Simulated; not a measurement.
**Ta2N monolayer: phonon inputs changed**

Which inputs matter for the phonons of Ta2N monolayer, and which break the run?

Calculated with an electronic-structure code; DFT PBE, scalar-relativistic, plane waves, PAW.

## (1) The starting structure

The cell holds 3 atoms: 1 N and 2 Ta. Cell: a = 3.093 Å, b = 3.093 Å, c = 28.600 Å, α = 90.0°, β = 90.0°, γ = 120.0°. Vacuum lies along c.

## (2) Zone-centre response

The cell comes from relaxations at this level that are not shown. The zone centre comes first: it holds the modes that light can see, as far as symmetry allows. No field response is asked, since the mesh shows no gap.

File input.yaml:

```yaml
crystal:
  lattice:
    - [3.0925915406, 0.0, 0.0]
    - [-1.5462957703, 2.6782628377, 0.0]
    - [0.0, 0.0, 28.6]
  atoms:
    - { symbol: "N", position: [0.0, 0.0, 0.3496503497] }
    - { symbol: Ta, position: [0.3333333333, 0.6666666667, 0.3905031094] }
    - { symbol: Ta, position: [0.6666666667, 0.3333333333, 0.30879759] }
  periodic: [true, true, false]
kpoints:
  mp_grid: { grid: [18, 18, 1] }
hamiltonian:
  xc: pbe
scf:
  occupations: { method: methfessel_paxton, width: 0.2 }
output:
  eigenvalues: true
phonons:
  method: dfpt
```

On the command line:

```
> dft run input.yaml --threads 4 --pin off --max-ram 14336MiB --backend cpu --events-out ev --progress --plain --runs-dir out
```

Numbers of over 12 decimals in the logs are rounded to 6 here.

What it wrote:

```text
Warning: crystal.symmetry: narrowed to the stabiliser of the run's FFT grids — unitary ops 12 → 6. A phonons.method: dfpt run fills in the rows of the dynamical matrix that it does not solve by its symmetry operations, which is exact only for operations that map its FFT grids onto themselves: filled in by any other, the frequencies could depend on the order in which like atoms are typed, or, by more than the grids' own error, on where the crystal sits among the grids' points. Excluded: 6 operations. The run can therefore solve more perturbations, solve them on more k-points, or both, and cost more. [rest of the remark cut]
Engine: dft, aarch64-unknown-linux-gnu
Pseudopotentials: kind: paw
Pseudopotential: N, paw, valence charge 5, recommended cutoff 420 eV (normal), N.paw
Pseudopotential: Ta, paw, valence charge 13, recommended cutoff 420 eV (normal), Ta.paw
Functional definition: PBE
  parameter kappa = 0.804
  parameter beta = 0.066725
  exchange = pbe_x(kappa = kappa, mu = beta*pi^2/3)
  correlation = pbe_c(beta = beta)
Crystal: 3 atoms, lattice volume = 236.887 Å³
Basis set: ecut = 420 eV, 4607 PW (Γ), exchange–correlation on 48×48×384 points (8 copies of the dense FFT grid, shifted against one another)
Bands: 20, of which v1, the nominal top of the filled ones, is band 16 counted from 1 (15 counted from 0)
Symmetry: 12 space group operations
k-points: 91 of 324 (irreducible under 2 space group operations, time reversal used)
Non-local potential: N, projectors of the file, l = 0: 2, l = 1: 2, l = 2: 1
Non-local potential: Ta, projectors of the file, l = 0: 3, l = 1: 2, l = 2: 2, l = 3: 1
PAW form: soft (Blöchl's): semilocal exchange-correlation on the pseudo side does not see the compensation charge
PAW one-centre angular grid: N, 110 points (default); XC on 64 Gauss nodes
PAW one-centre angular grid: Ta, 590 points (default); XC on 64 Gauss nodes
Initial density: superposition of atomic densities (neutral atoms: chi_scale 0, normalization atom), corrected by the library's trained network
Initial wavefunctions: pseudopotential atomic-orbital guess
Functional: x = pbe(κ = 0.804, μ = 0.219515), c = pbe(β = 0.066725)
SCF iter   1: F=—  HF=-20247.847888 eV  |F-HF|=—  |Δ(HF+E_count)|=         —  Δρ=5.71e-3  dr2=6.37e-2  ethr=1.77e-3  ⟨swp⟩=11.2  Hψ=14502  notcnv=0
preconditioner: auto → LDOS  [metal: Δε(μ)=0.044 eV  Ē_g=7.728 eV  σ=0.200 eV  W_gap=0.19  n_scr=16 (ndim 8)  ℏωp=9.3 eV  f_vac=0.746  D(μ)=1.41/eV (n_scr^D=8)  β→1.0]
SCF iter   2: F=—  HF=-20247.839770 eV  |F-HF|=—  |Δ(HF+E_count)|=   8.12e-3  S|Δr|=    0.00e0  Δρ=2.04e-3  dr2=8.43e-3  ethr=2.06e-4  ⟨swp⟩=3.3  Hψ=3894  notcnv=0
SCF iter   3: F=—  HF=-20247.839161 eV  |F-HF|=—  |Δ(HF+E_count)|=   6.09e-4  S|Δr|=    0.00e0  Δρ=8.36e-4  dr2=1.54e-3  ethr=2.72e-5  ⟨swp⟩=3.5  Hψ=3687  notcnv=0
SCF iter   4: F=—  HF=-20247.838896 eV  |F-HF|=—  |Δ(HF+E_count)|=   2.65e-4  S|Δr|=    0.00e0  Δρ=2.11e-4  dr2=1.22e-4  ethr=4.95e-6  ⟨swp⟩=3.5  Hψ=3638  notcnv=0
SCF iter   5: F=—  HF=-20247.838886 eV  |F-HF|=—  |Δ(HF+E_count)|=   1.03e-5  S|Δr|=    0.00e0  Δρ=4.20e-5  dr2=8.32e-6  ethr=3.94e-7  ⟨swp⟩=3.4  Hψ=3646  notcnv=0
SCF iter   6: F=—  HF=-20247.838882 eV  |F-HF|=—  |Δ(HF+E_count)|=   3.37e-6  S|Δr|=    0.00e0  Δρ=9.22e-6  dr2=2.12e-7  ethr=2.69e-8  ⟨swp⟩=4.1  Hψ=4163  notcnv=0
SCF iter   7: F=—  HF=-20247.839004 eV  |F-HF|=—  |Δ(HF+E_count)|=   1.21e-4  S|Δr|=    0.00e0  Δρ=1.78e-6  dr2=7.69e-9  ethr=6.84e-10  ⟨swp⟩=4.1  Hψ=4474  notcnv=0
SCF iter   8: F=—  HF=-20247.839004 eV  |F-HF|=—  |Δ(HF+E_count)|=   1.57e-8  S|Δr|=    0.00e0  Δρ=3.62e-7  dr2=4.33e-10  ethr=2.48e-11  ⟨swp⟩=3.8  Hψ=4411  notcnv=0
SCF iter   9: F=—  HF=-20247.839004 eV  |F-HF|=—  |Δ(HF+E_count)|=   6.04e-9  S|Δr|=    0.00e0  Δρ=6.23e-8  dr2=1.70e-11  ethr=1.40e-12  ⟨swp⟩=3.8  Hψ=3908  notcnv=0
SCF iter  10: F=-20247.839004 eV  HF=-20247.839004 eV  |F-HF|=7.28e-12  |Δ(HF+E_count)|=  4.69e-10  S|Δr|=    0.00e0  Δρ=7.95e-9  dr2=3.50e-13  ethr=1.00e-12  ⟨swp⟩=16.7  Hψ=15787  notcnv=0
SCF 1 converged in 10 iterations: F = -20247.839004 eV  dr2 = 3.50e-13
  greatest PAW one-centre occupation: 0.999 electrons in one spin orbital (limit 2), on the Ta atom at site 2 (counted from 0), in its partial waves of l = 0
DFPT response loops at Γ: preconditioner auto → none (partly filled bands, converged f_vac=0.746); β = 0.50; Broyden in place of MSR1
SCF converged after 10 iterations
Stability not checked: this state was not tested for a lower state beside it, because cold or Methfessel-Paxton smearing, or corrected tetrahedra, fill the levels in a way that the test cannot read (fill_not_monotonic; see scf.lower_state_search)
Free energy (F): -20247.839004 eV
Harris-Foulkes:  -20247.839004 eV  (|F-HF|=7.28e-12)
Internal energy: -20247.841914 eV  (E = F + TS)
E sigma→0 (E₀):  -20247.839732 eV
Entropy (-TS):   0.002910 eV (0.970 meV/atom)
Fermi energy:    -4.803575 eV
--- Per-component energies (eV) ---
  E_band       = -932.806121
  E_kinetic    = 862.625999
  E_local      = -62157.371669  (includes V_loc(G=0)·N_el)
  E_nonlocal   = 73.751466
  E_hartree    = 30507.971272
  E_xc         = -495.683572
  E_vxc        = -482.721315  (∫ρ·V_xc dr)
  E_paw        = -16920.436785  (= ΣΔE_a)
  E_vpaw       = -245.033492  (= ΣTr[D̂ρ^β])
  E_aug_tail   = 0.000438  (compensation charges beyond the density's cutoff)
  E_ewald      = 27881.300935
  E_smearing   = 0.002910  (= −TS)
  E_closure    = -0.000000  (closes the sum)
  Σ components = -20247.839004   (vs F -20247.839004, Δ=0.00e0)
--- Band table (eV; the first three rows and the last of 91) ---
  k-point 0: bands = [... 12 lower, -7.5293, -5.8351, -5.6190, -5.4435, -5.4435, -3.4429, -3.3831, -3.3831]
  k-point 1: bands = [... 12 lower, -7.4051, -5.9622, -5.6049, -5.5505, -5.3737, -3.8205, -3.4377, -2.8672]
  k-point 2: bands = [... 12 lower, -7.1148, -6.2802, -5.9451, -5.4071, -5.1725, -3.9145, -3.4878, -2.9055]
  k-point 90: bands = [... 12 lower, -7.2729, -6.3824, -5.7340, -4.7458, -3.1328, -2.9908, -1.8957, -1.5248]
--- Phonons (Γ-DFPT): 6 representative perturbations + reference, on 91 of 324 k-points (Σ response iterations 32) ---
  ASR residual: 9.689e-6 → 0.000e0 eV/Å²; symmetrization residual: 5.918e-6 eV/Å²
  The last average, over the group as it would stand without the narrowing to the FFT grids, took up to 2.828e-6 eV/Å² of the zone centre's force constants
  ASR residual per site (eV/Å²): 9.69e-6 2.57e-6 7.93e-6
  Γ frequencies (cm⁻¹): 0.00 0.00 0.00 112.42 112.42 177.89 513.39 513.39 562.60
  non-analytic LO–TO correction: not included (Born effective charges unavailable; polar crystals: no LO–TO splitting at Γ)
```

It took 94 s on 4 threads of Arm Neoverse V1, shared host; peak memory 1.6 GiB.

The column dr2 measures how far the density is from self-consistency, as an energy; F and HF (Harris–Foulkes) agree once it is small.

Numbers from this step:

| Property | Result |
| --- | --- |
| gap on the k-mesh | 0 eV |
| sum-rule residual before enforcement | 9.69e-6 eV/Å² |
| point group | -3m |
| area per atom | 2.761 Å² |
| highest optical mode at the zone centre (no LO-TO term) | 562.6 cm⁻¹ |
| lowest optical zone-centre mode | 112.4 cm⁻¹ |

Patterns of degenerate modes are one choice out of their space. Modes at Γ, with each element's share of the kinetic energy:

```
mode  frequency (cm⁻¹)  symmetry  N %  Ta %
   1               0.0  acoustic    4    96
   2               0.0  acoustic    4    96
   3               0.0  acoustic    4    96
   4             112.4        Eg    0   100
   5             112.4        Eg    0   100
   6             177.9       A1g    0   100
   7             513.4        Eu   96     4
   8             513.4        Eu   96     4
   9             562.6       A2u   96     4
```

Displacements in mode 4 (112.4 cm⁻¹), the largest set to 1:
```
N1   0.00  0.00  0.00
Ta2  0.00 -1.00  0.00
Ta3  0.00  1.00  0.00
```

Displacements in mode 9 (562.6 cm⁻¹), the largest set to 1:
```
N1   0.00  0.00  1.00
Ta2  0.00  0.00 -0.04
Ta3  0.00  0.00 -0.04
```

Before it was imposed, the acoustic sum rule was missed by 9.7e-6 eV/Å². Small misses are needed for a sound result but don't prove that mesh and cutoff are converged. The lowest optical mode is real, 112 cm⁻¹.

## (3) Phonons on a q mesh

Stability and thermal properties need the whole zone. Linear response on a 6×6×1 q mesh gives force constants as far as a supercell of that size would.

input.yaml: that of step 2 with these lines changed.

```diff
@@ -20 +20,10 @@
   method: dfpt
+  qmesh: [6, 6, 1]
+  temperatures: { t_max: 1000, t_step: 50 }
+  qpath:
+    path:
+      - [0.0, 0.0, 0.0]
+      - [0.5, 0.0, 0.0]
+      - [0.33333333, 0.33333333, 0.0]
+      - [0.0, 0.0, 0.0]
+    npoints: 10
```

What it wrote:

```text
[...]
Crystal: 3 atoms, lattice volume = 236.887 Å³
Basis set: ecut = 420 eV, 4607 PW (Γ), exchange–correlation on 48×48×384 points (8 copies of the dense FFT grid, shifted against one another)
Bands: 20, of which v1, the nominal top of the filled ones, is band 16 counted from 1 (15 counted from 0)
Symmetry: 12 space group operations
k-points: 37 of 324 (irreducible under 6 space group operations, time reversal used)
[...]
SCF iter   1: F=—  HF=-20247.847814 eV  |F-HF|=—  |Δ(HF+E_count)|=         —  Δρ=5.71e-3  dr2=6.38e-2  ethr=1.77e-3  ⟨swp⟩=11.2  Hψ=5899  notcnv=0
[...]
SCF iter   9: F=-20247.839004 eV  HF=-20247.839004 eV  |F-HF|=6.18e-11  |Δ(HF+E_count)|=   8.26e-9  S|Δr|=    0.00e0  Δρ=4.49e-8  dr2=8.99e-12  ethr=1.00e-12  ⟨swp⟩=16.0  Hψ=7767  notcnv=0
SCF 1 converged in 9 iterations: F = -20247.839004 eV  dr2 = 8.99e-12
[...]
phonons: the bands overlap, so this run is a metal and interpolates without the dipole-dipole term. If the crystal is really an insulator or semiconductor, its LO-TO splitting is missing
NSCF: frozen V_eff on 37 k-points
WARN: eigensolver did not converge (k=15): 1 band(s) unlocked after 2 eigensolves, warm-restarted (20 sweeps on the last) at ethr=1.29e-12 eV (storage-precision floor; scheduled 1.00e-12 eV) (lowest unlocked band 19, counted from 0; max residual 3.24e-5 eV among the unlocked bands, 3.24e-5 eV over every band; other slots of this pass that fall short are told together in one closing line; warning suppressed until the next SCF loop or pass starts)
[...]
DFPT response loops at q = (0, 0, 0) (fractional): preconditioner auto → none (partly filled bands, converged f_vac=0.746); β = 0.50; Broyden in place of MSR1
[...]
SCF converged after 9 iterations
[...]
Free energy (F): -20247.839004 eV
[...]
Internal energy: -20247.841914 eV  (E = F + TS)
E sigma→0 (E₀):  -20247.839732 eV
Entropy (-TS):   0.002910 eV (0.970 meV/atom)
Fermi energy:    -4.803577 eV
[...]
--- Band table (eV; the first three rows and the last of 37) ---
  k-point 0: bands = [... 12 lower, -7.5293, -5.8351, -5.6190, -5.4435, -5.4435, -3.4429, -3.3831, -3.3831]
  k-point 1: bands = [... 12 lower, -7.4051, -5.9622, -5.6049, -5.5505, -5.3737, -3.8205, -3.4377, -2.8672]
  k-point 2: bands = [... 12 lower, -7.1148, -6.2802, -5.9451, -5.4071, -5.1725, -3.9145, -3.4879, -2.9055]
  k-point 36: bands = [... 12 lower, -6.2396, -6.2396, -6.2249, -4.5141, -3.3410, -3.3410, -1.6413, -1.6413]
--- Phonons (Γ-DFPT): 6 representative perturbations + reference (Σ response iterations 30) ---
  ASR residual: 4.529e-5 → 0.000e0 eV/Å²; symmetrization residual: 3.773e-6 eV/Å²
[...]
ASR residual per site (eV/Å²): 4.53e-5 3.98e-5 3.89e-5
  Γ frequencies (cm⁻¹): 0.00 0.00 0.00 112.42 112.42 177.89 513.39 513.39 562.60
--- Phonons (arbitrary-q DFPT): 7 irreducible q on the 6×6×1 mesh ---
  q = [0.0000, 0.0000, 0.0000] (star 1, of the zone-centre solve; hermiticity 4.81e-7, symmetrization 3.90e-13, taken by the last average 7.45e-8): -0.00 0.00 0.00 112.42 112.42 177.89 513.39 513.39 562.60
  q = [0.0000, 0.1667, 0.0000] (star 6, 9 solved perturbations on 171 of 324 k-point pairs; hermiticity 7.35e-7, symmetrization 1.03e-10, taken by the last average 8.31e-8): 29.51 61.80 87.59 112.61 114.44 175.84 504.06 506.55 545.41
[...]
q = [0.1667, 0.1667, 0.0000] (star 6, 6 solved perturbations in 1485 linear systems a pass and spin channel, the states on 324 of 324 k-point pairs; hermiticity 3.54e-7, symmetrization 1.05e-10, taken by the last average 7.80e-8): 68.94 97.22 107.37 119.53 121.22 175.86 503.10 517.61 534.62
[...]
sum rule: each row above includes the acoustic sum rule's correction from the zone centre's row sums; it moved no ω² by more than (0.94 cm⁻¹)²
  mesh force constants: q→R imaginary residual 3.13e-18; ASR residual 4.529e-5 → 0.000e0 eV/Å²; symmetrization residual 5.329e-15 eV/Å²
  interpolated dispersion: 31 rows × 9 modes
  density of states and harmonic sums: on the 24×24×1 q-mesh, interpolated from the force constants of a 6×6×1 supercell (no non-analytic term)
  largest difference from the sums on the solved wave vectors: F 2.45e-2 eV, S 3.03e-5 and C_V 5.83e-6 eV/K
  zero-point energy: 0.139849 eV/cell   skipped modes (ω ≤ 0): 4, of them read as no rigid motion or as one in doubt: 1 (1.042e-2 modes/cell left out, lowest -3.22 cm⁻¹)   left out of the sums: 1.74e-3 of the cell's modes: C_V's classical limit lies that fraction below 3 k_B per atom; for a crystal, a wire or a layer, F and S can be off by more, and a phonons.interpolated_qmesh denser along its periods is the remedy for the sampling
```

Elapsed: 22 min, on 4 threads; peak memory 3.3 GiB.

This step gave:

| Item | Value |
| --- | --- |
| sum-rule residual before enforcement | 4.53e-5 eV/Å² |
| lowest frequency on the path | -3.272 cm⁻¹ |
| highest frequency on the path or at a solved wavevector | 562.6 cm⁻¹ |
| mean frequency | 251.1 cm⁻¹ |
| lowest mode on the q mesh (acoustic modes at Γ apart) | 29.51 cm⁻¹ |
| zero-point energy per atom | 46.62 meV |
| heat capacity at 300 K | 21.21 J/(mol atoms K) |
| vibrational entropy at 300 K | 30.05 J/(mol atoms K) |
| edges of the widest gap between branches, on path and mesh | 185.1, 482.6 cm⁻¹ |

Frequencies (cm⁻¹) solved at each irreducible wavevector; negative means imaginary. Frequencies by wavevector, by row:

```
q in reciprocal lattice units  star  mode 1  mode 2  mode 3  mode 4  mode 5  mode 6  mode 7  mode 8  mode 9
                        0 0 0     1       0       0       0   112.4   112.4   177.9   513.4   513.4   562.6
                   0 0.1667 0     6    29.5    61.8    87.6   112.6   114.4   175.8   504.1   506.6   545.4
                   0 0.3333 0     6    88.8   100.5   109.5   122.3   125.5   174.5     509     525   533.7
                     0 -0.5 0     3    87.7     105   110.3   123.1   127.3   185.1   482.6   525.8   547.9
              0.1667 0.1667 0     6    68.9    97.2   107.4   119.5   121.2   175.9   503.1   517.6   534.6
              0.1667 0.3333 0    12   102.7   109.3   109.9   122.6   135.1   173.7   494.9   516.8   530.8
              0.3333 0.3333 0     2   105.3   121.3   121.3   137.2   137.2   167.8   519.3   519.3   531.9
```

Symmetry leaves 7 wavevectors to solve. The lowest mode among them, the acoustic zeros apart, lies at q = (0, 0.167, 0) and is real, 29.5 cm⁻¹.

## (4) Test: finite displacements in a 5×5×3 supercell

The change under test: finite displacements in a 5×5×3 supercell. Against the base run the input also has a cap on SCF iterations.

input.yaml: that of step 3 with these lines changed.

```diff
@@ -16,2 +16,3 @@
   occupations: { method: methfessel_paxton, width: 0.2 }
+  max_iter: 50
 output:
@@ -19,4 +20,4 @@
 phonons:
-  method: dfpt
-  qmesh: [6, 6, 1]
+  method: fd
+  supercell: [5, 5, 3]
   temperatures: { t_max: 1000, t_step: 50 }
```

What it wrote:

```text
Error: 2 input errors — fix all and re-run
  1. invalid value for `phonons.supercell`: axis 0: the count 5 must divide kpoints.mp_grid.grid dimension 18 — the displaced supercells solve the k-mesh folded onto them, whose points must be the deck's own; the next dimension that the batch's repeats divide is 20
  2. invalid value for `phonons.supercell`: axis 1: the count 5 must divide kpoints.mp_grid.grid dimension 18 — the displaced supercells solve the k-mesh folded onto them, whose points must be the deck's own; the next dimension that the batch's repeats divide is 20
```

Wall time 0.02 s (4 threads); peak memory 0.033 GiB.

The input was rejected at the start.

The program's message: “Error: 2 input errors — fix all and re-run
  1. invalid value for `phonons.supercell`: axis 0: the count 5 must divide kpoints.mp_grid.grid dimension 18 — the displaced supercells solve the k-mesh fol …”

The fault put into the input: a supercell that doesn't divide the k mesh.

[end of part 1 of 2]

[Logs are printed without paths, hosts, clocks, repeated set-up lines and the standing remarks that a program may print on its own settings, such as how far it seeks lower states.]

[Hosts, paths, dates, database ids (printed as entryN), source tags and the programs' standing remarks are cut or masked in the printed files.]
